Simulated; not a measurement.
# Stack of 1T-MgBr2 under alpha-Al2Se3 ferroelectric layer, shifted by two thirds of the diagonal in a perpendicular field, part 2 of 2

Aim: how the stack of 1T-MgBr2 under alpha-Al2Se3 ferroelectric layer, shifted by two thirds of the diagonal screens a field along its normal, and what the field does to its bands. A positive field points along +c.

Plane-wave DFT, PBE-D3(BJ), built-in PAW.

So far. Step 2 (Relaxing the slab): The lattice constant a goes from 3.835 to 3.763 Å.

**3. Single point, field 0, start network**

A sawtooth potential applies the field, turning back in the middle of the vacuum. With the dipole correction the typed value is the field outside the slab. The induced dipole is small, so the SCF threshold is tight.

The cell differs from the one that the last finished run ended in (c 55.438 → 30.568 Å).

Input file input.yaml:

```yaml
crystal:
  lattice:
    - [3.7631142892, 0.0, 0.0]
    - [-1.8815571446, 3.2589525718, 0.0]
    - [0.0, 0.0, 30.5681583733]
  atoms:
    - { symbol: Br, position: [0.6666666667, 0.3333333333, 0.2944240176] }
    - { symbol: Mg, position: [0.0, 0.0, 0.3447090387] }
    - { symbol: Br, position: [0.3333333333, 0.6666666667, 0.3948367037] }
    - { symbol: Se, position: [0.6666666667, 0.3333333333, 0.5017644642] }
    - { symbol: Al, position: [0.0, 0.0, 0.5386909544] }
    - { symbol: Se, position: [0.0, 0.0, 0.614323774] }
    - { symbol: Al, position: [0.3333333333, 0.6666666667, 0.665545508] }
    - { symbol: Se, position: [0.6666666667, 0.3333333333, 0.7055759824] }
kpoints:
  mp_grid: { grid: [12, 12, 1] }
  band_path:
    path: [[0, 0, 0], [0.5, 0, 0], [0.33333333, 0.33333333, 0], [0, 0, 0]]
    npoints: 16
hamiltonian:
  xc: pbe
  dispersion: d3bj
scf:
  occupations: { method: fermi_dirac, width: 0.02585 }
  convergence: { dr2_threshold: 1.0e-10 }
efield:
  axis: 3
  dipole_correction: true
  ramp_position: 0.97
  ramp_width: 0.06
  amplitude: 0
output:
  dos: { projected: true, e_range: [-6, 5] }
  write_potential: true
  write_density: true
  volumetric_format: npy
  elf: true
```

The run is started by

```bash
dft run input.yaml --threads 4 --pin off --max-ram 6144MiB --backend cpu --events-out ev --progress --plain --runs-dir out
```

Numbers of over 12 decimals in the logs are rounded to 6 here.

Output:

```text
[...]
Crystal: 8 atoms, lattice volume = 374.882 Å³
Basis set: ecut = 420 eV, 7375 PW (Γ)
Bands: 47, of which v1, the nominal top of the filled ones, is band 39 counted from 1 (38 counted from 0)
Symmetry: 6 space group operations
[...]
k-points: 19 of 144 (time reversal used)
[...]
SCF iter   1: F=—  HF=-24983.154622 eV  |F-HF|=—  |Δ(HF+E_count)|=         —  Δρ=1.83e-3  dr2=3.13e-1  ethr=1.77e-3  p=-0.000 e·Å  D=-8.35e-5 V/Å  ΔV_dip=0.00 eV  dr2_dipole=1.61e-1  V_vac-E_F(+/−)=5.13/5.13 eV  ⟨swp⟩=13.6  Hψ=4801  notcnv=0  defer=4
efield: sawtooth ramp at fractional position 0.9700 (set: `efield.ramp_position`, or a place that a band, a saddle search or an elastic batch's reference lends), width 0.0600; the density the first Hamiltonian is built on has a dipole p = -0.000 e·Å; the dipole correction subtracts the counter field D = -8.35e-5 V/Å, which shifts the + side's vacuum level by +0.00 eV against the − side's; the planar-averaged density in the ramp window peaks in size at 7.1e-6 e/Å³
[...]
SCF iter   2: F=—  HF=-24983.144153 eV  |F-HF|=—  |Δ(HF+E_count)|=   1.05e-2  Δρ=3.08e-3  dr2=3.89e-1  ethr=4.01e-4  p=-0.170 e·Å  D=-8.22e-2 V/Å  ΔV_dip=2.51 eV  dr2_dipole=9.78e-2  V_vac-E_F(+/−)=6.07/3.55 eV  ⟨swp⟩=3.5  Hψ=1327  notcnv=0  defer=56
[...]
SCF iter  11: F=-24983.096091 eV  HF=-24983.096091 eV  |F-HF|=2.18e-11  |Δ(HF+E_count)|=  2.15e-10  Δρ=8.40e-8  dr2=6.16e-11  ethr=1.00e-12  p=-0.125 e·Å  D=-6.02e-2 V/Å  ΔV_dip=1.84 eV  dr2_dipole=3.62e-12  V_vac-E_F(+/−)=5.65/3.81 eV  ⟨swp⟩=16.9  Hψ=3644  notcnv=0
SCF 1 converged in 11 iterations: F = -24983.096091 eV  dr2 = 6.16e-11
[...]
NSCF: frozen V_eff on 49 k-points
efield: sawtooth ramp at fractional position 0.9700 (kept from the solve that this one continues, or follows in the run), width 0.0600; the density the first Hamiltonian is built on has a dipole p = -0.125 e·Å; the dipole correction subtracts the counter field D = -6.02e-2 V/Å, which shifts the + side's vacuum level by +1.84 eV against the − side's; the planar-averaged density in the ramp window peaks in size at 5.0e-6 e/Å³
WARN: The output density's exchange-correlation potential varies sharply where the density is thin. Do not read a vacuum level from v_tot or v_xc, or from such a field of the output density. On a cell that repeats whose density bears no net charge and no dipole along the vacuum's axis use v_es (v_loc + v_h of the components); under efield.dipole_correction with no amplitude use v_es + v_field, which holds any externa [...]
SCF converged after 11 iterations
Free energy (F): -24983.096091 eV
[...]
Internal energy: -24983.096091 eV  (E = F + TS)
E sigma→0 (E₀):  -24983.096091 eV
Fermi energy:    1.326239 eV
Dipole field:    D = -0.060245 V/Å  (p = -0.124811 e·Å, saw-weighted, corrected)
Work function:   Φ+ = 5.6467 eV   Φ− = 3.8051 eV
Levels:          The Fermi level and band energies are counted from a zero that moves with the ramp; work functions are not
[...]
--- Band table (eV; the first three rows and the last of 19) ---
  k-point 0: bands = [... 35 lower, 0.0212, 0.0212, 0.4457, 0.4457, 2.2736, 3.0366, 3.6217, 4.0504, ... 4 higher]
  k-point 1: bands = [... 35 lower, -0.3081, -0.1764, 0.1219, 0.4972, 2.6917, 3.3101, 3.9732, 4.3462, ... 4 higher]
  k-point 2: bands = [... 35 lower, -0.6801, -0.5453, -0.2559, 0.4831, 3.1969, 3.7853, 4.0283, 4.5025, ... 4 higher]
  k-point 18: bands = [... 35 lower, -2.2536, -2.0887, -1.4376, 0.1337, 2.7013, 3.6106, 4.3612, 5.1944, ... 4 higher]
```

Elapsed: 46 s, on 4 threads of Intel Xeon at 2.50GHz (Skylake/Cascade Lake), shared host; peak memory 1.1 GiB.

Numbers from this step:

```yaml
gap_on_the_k_mesh: 1.629 eV
dipole_along_the_normal: -0.1248 e·Å
gap_along_the_path: 1.620 eV
smallest_direct_gap_along_the_path: 1.828 eV
step_between_the_vacuum_levels: 1.842 eV
ionisation_energy_upper_face: 6.467 eV
electron_affinity_upper_face: 4.847 eV
ionisation_energy_lower_face: 4.626 eV
gap_the_smaller_of_path_and_mesh: 1.620 eV
```

Running mean over a fixed 2.7 Å (it still follows the layers) of the planar mean; the ramp of the sawtooth is left out. Table of electron's electrostatic potential energy less the Fermi level by z:

```csv
z (Å),electron's electrostatic potential energy less the Fermi level (eV)
3.5,3.81
4.0,3.81
4.5,3.80
5.0,3.80
5.5,3.80
6.0,3.78
6.5,3.67
7.0,3.13
7.5,1.17
8.0,-1.51
8.5,-3.40
9.0,-5.14
9.5,-7.17
10.0,-7.46
10.5,-7.01
11.0,-7.39
11.5,-7.39
12.0,-5.50
12.5,-3.70
13.0,-2.15
13.5,-0.392
14.0,0.275
14.5,-0.988
15.0,-2.86
15.5,-4.29
16.0,-4.84
16.5,-4.02
17.0,-3.11
17.5,-2.17
18.0,-1.76
18.5,-1.77
19.0,-2.44
19.5,-3.31
20.0,-3.86
20.5,-3.88
21.0,-3.38
21.5,-2.13
22.0,-0.476
22.5,1.55
23.0,3.30
23.5,4.71
24.0,5.43
24.5,5.60
25.0,5.64
25.5,5.64
26.0,5.65
26.5,5.65
27.0,5.65
```

The density of states has structure finer than the step of the table below, so its rows give means over 0.25 eV, whole bins alone (the curve runs from -6 to 2.79 eV). Peaks (eV: height): -5.120: 12.1, -4.900: 10.9, -4.510: 11.3, -4.320: 11.0, -4.130: 15.0, -3.570: 10.7, -1.310: 11.4.

Density of states against energy, zero at the Fermi level of the run, which the smearing sets inside the gap; means over each step:

```csv
energy (eV),density of states (states/eV a cell)
-5.75,2.29
-5.50,2.52
-5.25,4.62
-5.00,8.04
-4.75,6.66
-4.50,6.95
-4.25,9.91
-4.00,11.1
-3.75,6.02
-3.50,5.30
-3.25,4.30
-3.00,3.31
-2.75,2.72
-2.50,2.32
-2.25,2.16
-2.00,2.38
-1.75,3.90
-1.50,2.50
-1.25,5.77
-1.00,1.62
-0.75,0.378
-0.50,0
-0.25,0
0.00,0
0.25,0
0.50,0
0.75,0.0779
1.00,0.799
1.25,1.27
1.50,2.95
1.75,2.61
2.00,3.38
2.25,4.59
2.50,4.20
```

Projected DOS per atom over height of the atomic layer and energy from the Fermi level. Layers: Br Mg Br Se Al Se Al Se from below.

Ten even steps from '0' (0.00 states/eV) to '9' (3.35 states/eV), each cell a mean:
```
02002010
01013110
00013010
00012010
00001000
00000000
00000000
00000000
00000000
00000102
00000407
00000206
00000202
00000202
00030312
10150211
60641001
90941211
50431100
50531411
20210000
10200000
```
Columns: height of the atomic layer (Å) from 9 to 21.6 (not evenly spaced); rows upwards: energy from the Fermi level (eV) from -5.96 to 2.77.

Electronic bands along the path, in eV, zero at the Fermi level of the run, which the smearing sets inside the gap:

```csv
point,band 36,band 37,band 38,band 39,band 40,band 41,band 42,band 43
Γ,-1.30,-1.30,-0.88,-0.88,0.95,1.71,2.30,2.72
halfway,-2.58,-2.24,-1.62,-0.96,1.59,2.31,2.73,2.96
M,-3.23,-2.80,-1.64,-1.26,0.80,1.34,1.89,2.08
halfway,-3.42,-3.24,-2.21,-1.29,1.42,2.13,2.59,2.86
K,-3.58,-3.42,-2.76,-1.19,1.38,2.28,3.04,3.87
halfway,-3.36,-2.04,-1.71,-1.41,2.30,2.63,3.06,3.34
Γ,-1.30,-1.30,-0.88,-0.88,0.95,1.71,2.30,2.72
```

Electrostatic potential energy in the ca plane at fractional y = 1.000, with atoms of Mg and Al and Se within 0.2 Å of it. With pseudopotentials it is smooth inside the atoms' cores, unlike the true potential.

Ten even steps from '0' (-21 eV) to '9' (6 eV), each cell a mean:
```
99999999987400005789999998741341351253068999
99999999988631146889999998863112574111378899
99999999988765667889999998876556788656788888
99999999877888888778999998777778899988877777
99999998777888887777899987667888999999876666
99999998877888887778899988767888999999876677
99999999888877778888999998777667888877887788
99999999988753357889999998875324676322688889
99999999987510026889999998851121462132168999
99999999987300005789999998741452240354058999
```
Columns run along c (16.0 Å, from fractional 0.19 to 0.71 of the cell; values clipped at the 3rd and 97th percentile), rows up along a (3.8 Å). Atoms in or near the plane, at fractional coordinates: Mg at (0.34, 0.00), Al at (0.54, 0.00), Se at (0.61, 0.00).

ELF in the ca plane at fractional y = 1.000, with atoms of Mg and Al and Se within 0.2 Å of it. It is the smooth field of the valence electrons, not physical close to the nuclei.

Ten even steps from '0' (0.00) to '9' (0.81), each cell a mean:
```
00000000000000000000000444300000000002310129
00000000000000000012331122013321000124664238
00000000000000001356775200267763001357898534
00000000000000013579998412589986101578888521
00000000000000014789998512699997202688887420
00000000000000013689998412689997202688887521
00000000000000002468887311478875101467898533
00000000000000000124553011145532000235787446
00000000000000000001110244201100000012441039
00000000000000000000000433400000000001201129
```
Columns run along c (16.0 Å, from fractional 0.06 to 0.58 of the cell), rows up along a (3.8 Å). Atoms in or near the plane, at fractional coordinates: Mg at (0.34, 0.00), Al at (0.54, 0.00).

Valence density in the ca plane at fractional y = 1.000, with atoms of Mg and Al and Se within 0.2 Å of it. It is the smooth field of the valence electrons, not physical close to the nuclei.

Ten steps, logarithmic in the rise over the least value, from '0' (0 e/Å³) to '9' (33 e/Å³), each cell a mean:
```
00000058730000000000000000123787310000000000
00000013210000000000001000112343210000000000
00000000000000000000011100001111100001000000
00111100001111000000111100000000000111110000
00111100001111000001111100000000001111110000
00111100001111000001111100000000000111110000
00011000001110000000111100000111100111100000
00000001100000000000011100011232110000000000
00000036520000000000000000112565210000000000
00000169840000000000000000123898310000000000
```
Columns run along c (16.0 Å, from fractional 0.26 to 0.78 of the cell), rows up along a (3.8 Å). Atoms in or near the plane, at fractional coordinates: Mg at (0.34, 0.00), Al at (0.54, 0.00), Se at (0.61, 0.00).

The gap is 1.62 eV, with the valence edge 6.47 eV and the conduction edge 4.85 eV under the upper vacuum level.

**4. Atoms held, field 0.1 V/Å**

input.yaml, as its differences from that of step 3:

```diff
@@ -28,7 +28,6 @@
   dipole_correction: true
-  ramp_position: 0.97
-  ramp_width: 0.06
-  amplitude: 0
+  ramp_position: 0.964
+  ramp_width: 0.072
+  amplitude: 0.1
 output:
-  dos: { projected: true, e_range: [-6, 5] }
   write_potential: true
@@ -36,2 +35 @@
   volumetric_format: npy
-  elf: true
```

Output:

```text
[...]
Crystal: 8 atoms, lattice volume = 374.882 Å³
Basis set: ecut = 420 eV, 7375 PW (Γ)
Bands: 47, of which v1, the nominal top of the filled ones, is band 39 counted from 1 (38 counted from 0)
Symmetry: 6 space group operations
[...]
k-points: 19 of 144 (time reversal used)
[...]
k-point 0: bands = [... 35 lower, 0.1132, 0.1132, 0.5519, 0.5519, 2.3071, 2.9488, 3.7030, 3.9690, ... 4 higher]
  k-point 1: bands = [... 35 lower, -0.2072, -0.0816, 0.2248, 0.6004, 2.7163, 3.2275, 4.0535, 4.2617, ... 4 higher]
  k-point 2: bands = [... 35 lower, -0.5849, -0.4487, -0.1498, 0.5843, 3.2389, 3.6945, 4.0980, 4.5513, ... 4 higher]
  k-point 18: bands = [... 35 lower, -2.1566, -2.0292, -1.3379, 0.2404, 2.7777, 3.6433, 4.2996, 5.2366, ... 4 higher]
[key lines of the parts left out:]
SCF converged after 13 iterations
Free energy (F): -24983.087797 eV
Fermi energy:    1.409907 eV
Dipole field:    D = -0.019811 V/Å  (p = -0.041044 e·Å, saw-weighted, corrected)
```

It took 47 s on 4 threads; peak memory 0.97 GiB; 2.4 min of CPU time.

The dipole is -0.0410 e·Å, 0.0838 e·Å from its value without field, and the gap 1.583 eV.

**5. Atoms held, field -0.1 V/Å**

input.yaml, as its differences from that of step 4:

```diff
@@ -30,3 +30,3 @@
   ramp_width: 0.072
-  amplitude: 0.1
+  amplitude: -0.1
 output:
```

Output:

```text
[...]
Crystal: 8 atoms, lattice volume = 374.882 Å³
Basis set: ecut = 420 eV, 7375 PW (Γ)
Bands: 47, of which v1, the nominal top of the filled ones, is band 39 counted from 1 (38 counted from 0)
Symmetry: 6 space group operations
[...]
k-points: 19 of 144 (time reversal used)
[...]
k-point 0: bands = [... 35 lower, -0.0718, -0.0718, 0.3388, 0.3388, 2.2311, 3.1236, 3.5344, 4.1381, ... 4 higher]
  k-point 1: bands = [... 35 lower, -0.4099, -0.2724, 0.0182, 0.3934, 2.6532, 3.3969, 3.8839, 4.4272, ... 4 higher]
  k-point 2: bands = [... 35 lower, -0.7755, -0.6430, -0.3628, 0.3812, 3.1469, 3.8378, 3.9893, 4.4371, ... 4 higher]
  k-point 18: bands = [... 35 lower, -2.3508, -2.1459, -1.5381, 0.0263, 2.6238, 3.5672, 4.4315, 5.1425, ... 4 higher]
[key lines of the parts left out:]
SCF converged after 13 iterations
Free energy (F): -24983.112759 eV
Fermi energy:    1.241256 eV
Dipole field:    D = -0.100659 V/Å  (p = -0.208539 e·Å, saw-weighted, corrected)
```

Elapsed: 45 s, on 4 threads; peak memory 0.97 GiB; 2.3 min of CPU time.

The dipole is -0.209 e·Å, -0.0837 e·Å from its value without field, and the gap 1.656 eV.

**6. Response, atoms held**

This step: plane-wave DFT, PBE-D3(BJ), built-in PAW; response to a field along the normal, atoms held.

The dipoles give the slope, and the difference of two potentials shows where the field is screened.

This step gave:

* equivalent conductor thickness p/(ε₀AE): 12.36 Å
* distance between the outer atoms: 12.57 Å

The dipole of the cell by applied field:

```csv
applied field (V/Å),dipole of the cell (e·Å)
-0.1000,-0.209
0.0000,-0.125
0.1000,-0.0410
```

Local field over the applied field, running mean. From the potentials at -0.1 and 0.1 V/Å; running mean over 2.8 Å. The local field over applied field by z:

z (Å), local field over applied field and a bar:
```
      4.5      0.999 ##############################
      5.0      0.997 ##############################
      5.5      0.991 ##############################
      6.0      0.971 #############################
      6.5      0.919 ###########################
      7.0      0.815 ########################
      7.5      0.671 ###################
      8.0      0.514 ##############
      8.5      0.370 ##########
      9.0      0.277 #######
      9.5      0.235 #####
     10.0      0.222 #####
     10.5      0.215 #####
     11.0      0.220 #####
     11.5      0.232 #####
     12.0      0.258 ######
     12.5      0.311 ########
     13.0      0.374 ##########
     13.5      0.403 ###########
     14.0      0.392 ##########
     14.5      0.335 #########
     15.0      0.244 ######
     15.5      0.173 ###
     16.0      0.138 ##
     16.5      0.124 ##
     17.0      0.119 ##
     17.5      0.113 #
     18.0      0.092 #
     18.5      0.072 
     19.0      0.069 
     19.5      0.066 
     20.0      0.066 
     20.5      0.084 #
     21.0      0.115 ##
     21.5      0.174 ###
     22.0      0.288 #######
     22.5      0.444 ############
     23.0      0.609 #################
     23.5      0.763 ######################
     24.0      0.884 ##########################
     24.5      0.953 #############################
     25.0      0.983 #############################
     25.5      0.994 ##############################
     26.0      0.998 ##############################
```

Electrons, planar mean, per unit field. Table of induced electron density by z:

z (Å), induced electron density (e/Å³ per V/Å) and a bar from the least value:
```
      4.5    0.00000 ###############
      5.0    0.00001 ###############
      5.5    0.00003 ###############
      6.0    0.00010 ###############
      6.5    0.00032 ################
      7.0    0.00092 ###################
      7.5    0.00225 ########################
      8.0    0.00365 ##############################
      8.5    0.00211 ########################
      9.0    0.00064 #################
      9.5   -0.00064 ############
     10.0   -0.00231 #####
     10.5   -0.00016 ##############
     11.0    0.00218 ########################
     11.5    0.00100 ###################
     12.0   -0.00051 #############
     12.5   -0.00176 #######
     13.0   -0.00300 ##
     13.5   -0.00089 ###########
     14.0    0.00190 #######################
     14.5    0.00295 ###########################
     15.0    0.00140 #####################
     15.5    0.00059 #################
     16.0   -0.00065 ############
     16.5   -0.00180 #######
     17.0    0.00038 ################
     17.5    0.00150 #####################
     18.0    0.00048 #################
     18.5    0.00052 #################
     19.0   -0.00025 ##############
     19.5   -0.00171 ########
     20.0    0.00002 ###############
     20.5    0.00158 #####################
     21.0   -0.00012 ##############
     21.5   -0.00074 ############
     22.0   -0.00162 ########
     22.5   -0.00354 
     23.0   -0.00274 ###
     23.5   -0.00130 #########
     24.0   -0.00051 #############
     24.5   -0.00018 ##############
     25.0   -0.00006 ###############
     25.5   -0.00002 ###############
     26.0   -0.00001 ###############
```

The smaller of the gaps on the path and on the k-mesh, counted as 0 under 0.03 eV. Gap against applied field:

```csv
applied field (V/Å),gap (eV)
-0.1000,1.66
0.0000,1.62
0.1000,1.58
```

By hand: between -0.1 and 0.1 V/Å the dipole changes by 0.1675 e·Å, a slope of 0.8375 e·Å²/V. A perfect conductor of thickness t has p = ε₀AEt, so t = 180.95 × 0.8375 / 12.264 = 12.36 Å (e/ε₀ = 180.95 V·Å, A in Å²).

The induced dipole is that of a conductor 12.36 Å thick.

**7. Summary of results**

```json
{
 "gap without field": "1.62 eV",
 "ionisation energy, upper face": "6.47 eV",
 "electron affinity, upper face": "4.85 eV",
 "step between the vacuum levels": "1.84 eV",
 "equivalent conductor thickness, atoms held": "12.4 Å"
}
```

**Reading.** The induced dipole equals that of a perfect conductor 12.36 Å thick, while the outer atoms lie 12.57 Å apart; an out-of-plane ε follows only once a thickness t is chosen, by 1 − 1/ε = 12.36 Å / t. The two faces differ: the vacuum level above lies 1.84 eV higher than the one below. The gap goes from 1.62 eV to 1.66 eV at -0.1 V/Å. Semilocal functionals give gaps that are too small, and excitons are not included. Spin-orbit coupling is left out.

[Logs are printed without paths, hosts, clocks, repeated set-up lines and the standing remarks that a program may print on its own settings, such as how far it seeks lower states.]

[Hosts, paths, dates, database ids (printed as entryN), source tags and the programs' standing remarks are cut or masked in the printed files.]

[Maps of the electrostatic potential energy from the program leave out the sawtooth potential of an applied field or a dipole correction, so their vacuum need not be flat; planar profiles and work functions include it.]
